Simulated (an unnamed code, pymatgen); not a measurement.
# Powder pattern of ZnCr₂P₂

Space group I4/mmm (no. 139), a = 3.8975 Å, c = 8.8218 Å.

```csv
site,atom,x,y,z
2a,Zn,0,0,0
4d,Cr,1/2,0,1/4
4e,P,0,0,0.3771
```

The structure is made up (other elements in a known structure type) and was relaxed with DFT (PBEsol) in that symmetry; it need not be stable.

Predict the lines for Co Kα (mean) X-rays, λ = 1.79026 Å, 10° to 90° (lines of intensity 0.1 or more), with no thermal factor.

```csv
2θ (°),d (Å),I,hkl
23.417,4.4109,6.0,002
29.083,3.5651,6.5,101
37.906,2.7560,1.6,110
44.831,2.3474,39.5,103
45.037,2.3373,100.0,112
47.891,2.2055,9.0,004
54.688,1.9488,48.2,200
60.286,1.7826,1.2,202
62.642,1.7220,9.5,114
63.131,1.7100,1.9,211
67.683,1.6073,12.2,105
73.309,1.4994,17.9,213
75.006,1.4703,0.2,006
75.607,1.4604,8.4,204
81.022,1.3780,14.9,220
85.774,1.3153,0.4,222
87.264,1.2972,12.9,116
88.282,1.2853,0.3,301
```

The strongest lines are 112 at 45.04°, 200 at 54.69° and 103 at 44.83°. These are simulated lines (pymatgen; kinematic powder X-ray diffraction, neutral independent atoms without anomalous dispersion, Lorentz-polarisation factor of an unpolarised beam without monochromator).

Intensity goes as |F|² × multiplicity × Lorentz-polarisation factor, with F = Σ f exp(−B s²) × Σ exp 2πi(hx + ky + lz) over the elements, s = sin θ/λ (f in electrons):

| hkl | s (Å⁻¹) | Zn: f·T × phase sum | Cr: f·T × phase sum | P: f·T × phase sum | abs F | m | LP | I |
| --- | --- | --- | --- | --- | --- | --- | --- | --- |
| 112 | 0.214 | 23.79 × (2.00) | 17.77 × (4.00) | 10.03 × (0.11) | 119.8 | 8 | 11.1 | 100.0 |
| 103 | 0.213 | 23.83 × (2.00) | 17.81 × (0.00) | 10.05 × (2.71) | 74.9 | 8 | 11.2 | 39.5 |
| 006 | 0.340 | 19.33 × (2.00) | 13.80 × (-4.00) | 8.11 × (-0.32) | 19.2 | 2 | 3.6 | 0.2 |

For 112, |F| is 75 % of what all atoms in phase would give; for 006 it is 15 %.

Give the powder pattern for neutrons of λ = 1.622 Å, 2θ from 0° to 80° (lines of intensity 1 or more; isotropic B of 0.4 Å² (Zn), 0.48 Å² (Cr) and 0.75 Å² (P)).

| 2θ (°) | d (Å) | I | hkl |
| --- | --- | --- | --- |
| 26.298 | 3.5651 | 3.2 | 101 |
| 34.227 | 2.7560 | 27.3 | 110 |
| 40.423 | 2.3474 | 85.2 | 103 |
| 40.606 | 2.3373 | 93.8 | 112 |
| 49.185 | 1.9488 | 100.0 | 200 |
| 56.195 | 1.7220 | 39.8 | 114 |
| 56.624 | 1.7100 | 1.3 | 211 |
| 60.604 | 1.6073 | 46.0 | 105 |
| 65.487 | 1.4994 | 71.8 | 213 |
| 67.469 | 1.4604 | 2.1 | 204 |
| 72.107 | 1.3780 | 52.1 | 220 |
| 77.390 | 1.2972 | 26.8 | 116 |

The strongest lines are 200 at 49.19°, 112 at 40.61° and 103 at 40.42°. These are simulated lines (pymatgen; kinematic powder neutron diffraction, constant wavelength, bound coherent scattering lengths of natural elements, Lorentz factor 1/(sin² θ cos θ), nuclear scattering alone).

Scattering powers: Zn Z = 30, b = 5.68 fm, Cr Z = 24, b = 3.635 fm and P Z = 15, b = 5.13 fm.

Among the lines of one family that both lists hold, without thermal factors and against the in-phase sum, |F| of 110 gains most on going from X-rays to neutrons (I = 1.6 with X-rays, 27.3 with neutrons) and that of 204 loses most (8.4 and 2.1); the two scales and wavelengths differ, so compare d, not 2θ.

Run times and hardware (ZnCr2P2), all on 4 threads of Intel Xeon 6975P-C (Granite Rapids), shared host:

| program | run | level | atoms | k-mesh | cutoff | wall time |
| --- | --- | --- | --- | --- | --- | --- |
| pymatgen | X-ray powder pattern | – | – | – | – | 1.1 s |
| pymatgen | neutron powder pattern | – | – | – | – | 1.3 s |
| unnamed code | cell relaxation | PBEsol, spin-polarised | 5 | 10×10×10 | 420 eV | 49 s |

[Logs are printed without paths, hosts, clocks, repeated set-up lines and the standing remarks that a program may print on its own settings, such as how far it seeks lower states.]

[A formula made up here can match a known compound.]
